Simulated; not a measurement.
# Offsets and T(E) for GaAs/GaP, part 5 of 5

Wanted: offsets, T(E) and decay with thickness for GaAs/GaP. The lead is GaAs zinc blende(001) and the layer set into it GaP zinc blende(001), on a common net of side 4.066 Å (+0.0 % and +4.4 % against typed lattice constants near PBE's). Layer spacings come from each crystal relaxed along the normal on that net, and the joins take bond lengths estimated from both crystals. The first steps treat the bulk crystals alone. r2SCAN has lattice constants of its own, so the true strain differs.

r2SCAN DFT, plane waves, PAW files (the session's first sound run).

So far. Step 14 (T(E) with relaxed joins, stack GaAs 14 / GaP 12 …): At the listed wavevectors the lead's channels close after -0.46 eV and open again at +0.34 eV (grid energies). At +0.54 eV, 0.2 eV over the upper of these grid energies, the mean transmission is 0.26, and at -0.66 eV it is 0.80. In the worse lead the potential repeats within 1 meV, which the program lets pass. Step 15 (Band offsets on the relaxed joins): The valence offset is -0.14 eV.

### Step 16. The same cell, other settings: output.transmission.temperature = 400.0

This step: r2SCAN DFT, plane waves, PAW files; ballistic transmission by layer matching, the first crystal as both leads; changed: output.transmission.temperature = 400.0.

System of this step: GaAs (14) / GaP (2). The cell holds 16 atoms: 8 Ga, 7 As and 1 P. Its edges and angles: a = 4.066 Å, b = 4.066 Å, c = 22.150 Å, α = 90.0°, β = 90.0°, γ = 90.0°. Regions: 0: GaAs, 14 atoms (7 Ga and 7 As); 1: GaP, 2 atoms (1 Ga and 1 P). The structure's axis is c.

This run repeats an earlier one, its twin (the barrier run, GaAs 14 / GaP 2), with one setting changed (output.transmission.temperature; files written aside). It is meant to test how the leads' temperature enters. Where the input is shown as a difference, that is against the step before, not the twin.

Input file input.yaml:

```yaml
crystal:
  lattice:
    - [4.066, 0.0, 0.0]
    - [0.0, 4.066, 0.0]
    - [0.0, 0.0, 22.150039272]
  atoms:
    - { symbol: Ga, position: [0.0, 0.0, 0.0] }
    - { symbol: As, position: [0.5, 0.0, 0.0630848162] }
    - { symbol: Ga, position: [0.5, 0.5, 0.1261696324] }
    - { symbol: As, position: [0.0, 0.5, 0.1892544486] }
    - { symbol: Ga, position: [0.0, 0.0, 0.2523392649] }
    - { symbol: As, position: [0.5, 0.0, 0.3154240811] }
    - { symbol: Ga, position: [0.5, 0.5, 0.3785088973] }
    - { symbol: As, position: [0.0, 0.5, 0.4415937135] }
    - { symbol: Ga, position: [0.0, 0.0, 0.5046785297] }
    - { symbol: As, position: [0.5, 0.0, 0.5677633459] }
    - { symbol: Ga, position: [0.5, 0.5, 0.6308481621] }
    - { symbol: As, position: [0.0, 0.5, 0.6939329783] }
    - { symbol: Ga, position: [0.0, 0.0, 0.7570177946] }
    - { symbol: As, position: [0.5, 0.0, 0.8201026108] }
    - { symbol: Ga, position: [0.5, 0.5, 0.8857084084] }
    - { symbol: P, position: [0.0, 0.5, 0.9442232256] }
kpoints:
  mp_grid: { grid: [6, 6, 1] }
scf:
  occupations: { method: fermi_dirac, width: 0.02585 }
  max_iter: 120
hamiltonian:
  xc: r2scan
output:
  eigenvalues: true
  transmission:
    leads: [[6, 8]]
    kpoints: [[0.0, 0.0]]
    e_range: [-1.86, 2.34]
    de: 0.05
    temperature: 400.0
  write_potential: true
  write_density: true
  volumetric_format: npy
```

Launch:

```sh
dft run input.yaml --threads 4 --pin off --max-ram 10240MiB --backend cpu --events-out ev --progress --plain --runs-dir out
```

Numbers of over 12 decimals in the logs are rounded to 6 here.

The program printed:

```text
[...]
Crystal: 16 atoms, lattice volume = 366.192 Å³
Basis set: ecut = 500 eV, 9409 PW (Γ), exchange–correlation on 120×120×648 points (64 copies of the dense FFT grid, shifted against one another)
Bands: 129, of which v1, the nominal top of the filled ones, is band 107 counted from 1 (106 counted from 0)
Symmetry: 4 space group operations
[...]
k-points: 16 of 36
[...]
SCF iter   1: F=—  HF=-65140.498478 eV  |F-HF|=—  |Δ(HF+E_count)|=         —  Δρ=8.15e-3  dr2=1.17e-1  dr2_τ=3.41e-2  ethr=1.77e-3  ⟨swp⟩=6.2  Hψ=7627  notcnv=0  defer=7
[...]
SCF iter   9: F=-65140.556701 eV  HF=-65140.556701 eV  |F-HF|=1.78e-8  |Δ(HF+E_count)|=   5.73e-8  Δρ=1.66e-6  dr2=2.01e-8  dr2_τ=2.12e-10  ethr=4.67e-11  ⟨swp⟩=9.2  Hψ=8827  notcnv=0
SCF 1 converged in 9 iterations: F = -65140.556701 eV  dr2 = 2.01e-8
[...]
transmission: 4 of 30 steps passed
transmission: 12 of 30 steps passed
[...]
transmission: 30 of 30 steps passed
Second SCF, for the conductance: iteration 1, dr2 6.964e-6 eV
Second SCF, for the conductance: iteration 2, dr2 2.078e-6 eV
Second SCF, for the conductance: iteration 3, dr2 3.061e-7 eV
Second SCF, for the conductance: iteration 4, dr2 1.493e-8 eV
transmission: 4 of 30 steps passed
transmission: 12 of 30 steps passed
[...]
transmission: 30 of 30 steps passed
SCF converged after 9 iterations
Free energy (F): -65140.556701 eV
[...]
Internal energy: -65140.556700 eV  (E = F + TS)
E sigma→0 (E₀):  -65140.556700 eV
Fermi energy:    8.003344 eV
[...]
--- Band table (eV; the first three rows and the last of 16) ---
  k-point 0: bands = [... 103 lower, 6.8287, 7.4212, 7.4276, 7.6018, 8.4049, 8.7869, 9.0421, 9.1736, ... 18 higher]
  k-point 1: bands = [... 103 lower, 6.9249, 7.0306, 7.0842, 7.2877, 9.2223, 9.5232, 9.5931, 9.6194, ... 18 higher]
  k-point 2: bands = [... 103 lower, 6.4934, 6.5385, 6.6551, 6.8502, 9.2055, 9.2872, 9.4325, 9.5024, ... 18 higher]
  k-point 15: bands = [... 103 lower, 4.8404, 4.8895, 4.9037, 4.9090, 9.2650, 9.4733, 9.5428, 9.6128, ... 18 higher]
--- Transmission ---
  basis      : 177 plane waves across, 30 finite elements along
  points     : 1, as listed
  filling    : by a second SCF (4 iterations) under fermi_dirac of width 0.034469 eV on a mesh of 6 x 6 x 12, whose Fermi level is 8.003362 eV
[...]
channels       : 0.000000e0 a spin
    conductance    : 2.8719e10 S/m² at 400 K; may be off by some 0.0 % by where its bands' edges are placed
    slowest decay  : 0.0438 /Å at (0.0000, 0.0000)
  junction   : crystal 0 to crystal 0, 10.48 to 29.84 Å
    transmission   : 0.000000e0 a spin
    conductance    : 2.3034e10 S/m² at 400 K (1.3502e10 on every other energy)
    error estimate : 41.4 % from the energy spacing and 0.0 % from band edges of the leads and from resonances (wavevectors taken as independent; lower de), 1.5 % from the steps of its leads' Hamiltonians or their offsets (lay more layers)
    resistance     : 8.5964e0 Ω µm² beyond half of each lead's own
```

Wall time 6.7 min (4 threads of Arm Neoverse V1, shared host); peak memory 4.7 GiB.

Numbers from this step:

```yaml
free_energy: -65140.5567 eV
fermi_energy: 8.003 eV
potential_step_in_the_lower_lead: 0.3 meV
```

One spin. Transmission, mean over the listed wavevectors against energy, zero at the Fermi level of the second SCF:

```
energy (eV)  transmission, mean over the listed wavevectors
     -1.810                                            2.64
     -1.610                                            2.68
     -1.410                                            2.71
     -1.210                                            2.72
     -1.110                                            2.72
     -1.010                                            2.72
     -0.810                                            2.68
     -0.610                                            2.35
     -0.410                                           0.969
     -0.210                                               0
     -0.010                                               0
      0.190                                               0
      0.390                                           0.899
      0.590                                           0.969
      0.790                                           0.939
      0.840                                           0.998
      0.990                                           0.914
      1.190                                            1.57
      1.390                                            2.12
      1.590                                            2.31
      1.790                                            2.42
      1.940                                            2.45
      1.990                                            2.45
      2.190                                            2.02
```

At the Fermi level of the second SCF the transmission is 0. At the computed energies it stays below 0.01 from -0.36 to 0.34 eV.

### Step 17. The same cell, other settings

This step: r2SCAN DFT, plane waves, PAW files; ballistic transmission by layer matching, the first crystal as both leads; changed: scf.mixing.algorithm = "msr1", scf.mixing.beta = 0.9, scf.initial_density.chi_scale = 0.3.

This run repeats an earlier one, its twin (the barrier run, GaAs 14 / GaP 2), with three settings changed (scf.mixing.algorithm, scf.mixing.beta, scf.initial_density.chi_scale; files written aside). It is meant to test whether the numerical route changes the result or only the time. Where the input is shown as a difference, that is against the step before, not the twin.

Edit input.yaml of step 16 so:

```diff
@@ -27,2 +27,4 @@
   max_iter: 120
+  mixing: { algorithm: msr1, beta: 0.9 }
+  initial_density: { chi_scale: 0.3 }
 hamiltonian:
@@ -36,3 +38,2 @@
     de: 0.05
-    temperature: 400.0
   write_potential: true
```

The program printed:

```text
[...]
Crystal: 16 atoms, lattice volume = 366.192 Å³
Basis set: ecut = 500 eV, 9409 PW (Γ), exchange–correlation on 120×120×648 points (64 copies of the dense FFT grid, shifted against one another)
Bands: 129, of which v1, the nominal top of the filled ones, is band 107 counted from 1 (106 counted from 0)
Symmetry: 4 space group operations
[...]
k-points: 16 of 36
[...]
SCF iter   1: F=—  HF=-65148.277053 eV  |F-HF|=—  |Δ(HF+E_count)|=         —  Δρ=6.92e-2  dr2=7.07e1  dr2_τ=6.65e-2  ethr=3.10e-3  ⟨swp⟩=5.2  Hψ=7747  notcnv=0  defer=49
[...]
SCF iter  25: F=-65140.556700 eV  HF=-65140.556701 eV  |F-HF|=8.64e-8  |Δ(HF+E_count)|=   8.56e-9  Δρ=9.39e-7  dr2=8.95e-8  dr2_τ=4.43e-11  ethr=4.67e-11  ⟨swp⟩=11.4  Hψ=8657  notcnv=0
SCF 1 converged in 25 iterations: F = -65140.556700 eV  dr2 = 8.95e-8
[...]
transmission: 4 of 30 steps passed
transmission: 12 of 30 steps passed
[...]
transmission: 30 of 30 steps passed
SCF converged after 25 iterations
Free energy (F): -65140.556700 eV
[...]
Internal energy: -65140.556700 eV  (E = F + TS)
E sigma→0 (E₀):  -65140.556700 eV
Fermi energy:    8.003349 eV
[...]
--- Band table (eV; the first three rows and the last of 16) ---
  k-point 0: bands = [... 103 lower, 6.8287, 7.4212, 7.4276, 7.6018, 8.4049, 8.7868, 9.0420, 9.1737, ... 18 higher]
  k-point 1: bands = [... 103 lower, 6.9249, 7.0307, 7.0842, 7.2877, 9.2222, 9.5233, 9.5932, 9.6194, ... 18 higher]
  k-point 2: bands = [... 103 lower, 6.4934, 6.5385, 6.6551, 6.8502, 9.2054, 9.2872, 9.4325, 9.5024, ... 18 higher]
  k-point 15: bands = [... 103 lower, 4.8404, 4.8895, 4.9037, 4.9090, 9.2650, 9.4734, 9.5428, 9.6128, ... 18 higher]
--- Transmission ---
  basis      : 177 plane waves across, 30 finite elements along
  points     : 1, as listed
[...]
channels       : 0.000000e0 a spin
[...]
slowest decay  : 0.0438 /Å at (0.0000, 0.0000)
  junction   : crystal 0 to crystal 0, 10.48 to 29.84 Å
    transmission   : 0.000000e0 a spin
[...]
```

It took 2.1 min on 4 threads; peak memory 2.1 GiB; 8.2 min of CPU time.

One spin. The transmission, mean over the listed wavevectors by energy, zero at the Fermi level:

energy (eV), transmission, mean over the listed wavevectors and a bar:
```
    -1.86       2.63 #############################
    -1.76       2.65 #############################
    -1.61       2.68 #############################
    -1.51       2.69 ##############################
    -1.41       2.71 ##############################
    -1.31       2.72 ##############################
    -1.16       2.72 ##############################
    -1.11       2.72 ##############################
    -1.06       2.72 ##############################
    -0.96       2.72 ##############################
    -0.86       2.70 ##############################
    -0.71       2.60 #############################
    -0.61       2.36 ##########################
    -0.51       0.99 ###########
    -0.36       0.00 
    -0.26       0.00 
    -0.16       0.00 
    -0.06       0.00 
    -0.01       0.00 
     0.09       0.00 
     0.19       0.00 
     0.29       0.00 
     0.39       0.90 ##########
     0.54       0.97 ###########
     0.64       0.97 ###########
     0.74       0.95 ##########
     0.84       1.00 ###########
     0.99       0.91 ##########
     1.09       1.02 ###########
     1.19       1.57 #################
     1.34       2.03 ######################
     1.44       2.18 ########################
     1.54       2.28 #########################
     1.64       2.35 ##########################
     1.79       2.42 ###########################
     1.89       2.44 ###########################
     1.94       2.45 ###########################
     1.99       2.45 ###########################
     2.09       2.40 ##########################
     2.24       0.95 ##########
     2.34       0.98 ###########
```

The mean transmission between -1.86 and +2.34 eV is 1.63 against 1.63 in the twin: no change within 1 %, at 1.8 times the CPU time.

### Step 18. Outcome

```json
{
 "valence-band offset (barrier less lead)": "-0.196 eV",
 "conduction-band offset (barrier less lead)": "0.0562 eV",
 "valence-band offset, relaxed joins": "-0.140 eV",
 "conduction-band offset, relaxed joins": "0.113 eV"
}
```

What this shows: On joins as laid the valence offset is -0.20 eV and the conduction offset +0.06 eV. The second crystal's gap straddles the lead's (type I), so it is a barrier for electrons and for holes. The offsets join the lowest edges, whatever their valley, so carriers of one wavevector can meet a higher barrier. On relaxed joins the offsets are -0.14 and +0.11 eV, of the same type. r2SCAN still narrows gaps, if less than LDA and GGA do, and that error enters the offsets. The transmission is the mean over the listed wavevectors alone, without spin-orbit coupling.

[Logs are printed without paths, hosts, clocks, repeated set-up lines and the standing remarks that a program may print on its own settings, such as how far it seeks lower states.]

[Hosts, paths, dates, database ids (printed as entryN), source tags and the programs' standing remarks are cut or masked in the printed files.]
